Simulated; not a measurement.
# 2H-MoS2 4 layers, 2H (AA'): dipole of the cell against applied field, fitted and tested on a withheld row

System: 2H-MoS2 4 layers, 2H (AA'), 8 S and 4 Mo in the cell. Cell as run: a = 3.151, b = 3.151, c = 39.288 Å, angles 90.0, 90.0, 120.0°, 12 atoms. From the study “4-layer 2H-MoS2 (2H stacking) in a perpendicular field”.

Method: plane-wave DFT, PBE-D3(BJ), built-in PAW; response to a field along the normal, atoms held. The program's warnings: xc potential rough in thin density. Semilocal functionals give gaps that are too small, and excitons are not included. Spin-orbit coupling is left out, which matters for the bands of elements this heavy.

The table, with one value held back:

| applied field (V/Å) | dipole of the cell (e·Å) |
| --- | --- |
| -0.1 | -0.0984 |
| 0 | 0.0000 |
| 0.1 | 0.0984 |
| 0.2 | ? |
| 0.3 | 0.2954 |

**Question.** Choose a law, fit it, and give the withheld dipole of the cell (applied field = 0.2 V/Å).

**Law.** In a weak field the induced dipole is proportional to the field, so the points should lie on a straight line whose intercept is the permanent dipole. In symbols, p = c0 + c1 F, with dipole of the cell in e·Å.

**Fit.** Least squares on 4 rows: the means are 0.075 for F and 0.07385 for the value; the sums about the means are Sxx = 0.0875 and Sxy = 0.086145. So c1 = Sxy/Sxx = 0.984514 and c0 = 0.07385 − c1 × 0.075 = 1.1429e-5.

| applied field (V/Å) | computed | fit | computed − fit |
| --- | --- | --- | --- |
| -0.1 | -0.0984 | -0.09844 | 0.00004 |
| 0 | 0.0000 | 0.00001 | -0.00001 |
| 0.1 | 0.0984 | 0.09846 | -0.00006 |
| 0.3 | 0.2954 | 0.29537 | 0.00003 |

The slope, 0.985 e Å²/V, is the response of the cell; times 14.40 eV Å it is a polarisability volume α of 14.2 Å³. Over the cell's area of 8.596 Å², 4πα/A = 20.7 Å, which in a slab model is d (1 − 1/ε).

**Prediction.** At applied field = 0.2 V/Å the law predicts 0.19691 e·Å. The computed value is 0.1969 e·Å, within one unit of its last digit of the prediction. The row lies between fitted rows, so this is an interpolation. The miss is of the size of the rounding of the printed values.

Wall times in the study that this comes from, which may hold more runs than are used here (PBE-D3(BJ), MoS2, 12 atoms, k-mesh 18×18×1, cutoff 420 eV), all on 4 threads of Intel Xeon at 2.50GHz (Skylake/Cascade Lake), shared host:

| run | runs | wall time |
| --- | --- | --- |
| SCF, bands and DOS | 1 | 79 s |
| SCF and bands | 4 | 80 to 90 s each |

[Hosts, paths, dates, database ids (printed as entryN), source tags and the programs' standing remarks are cut or masked in the printed files.]

[Maps of the electrostatic potential energy from the program leave out the sawtooth potential of an applied field or a dipole correction, so their vacuum need not be flat; planar profiles and work functions include it.]
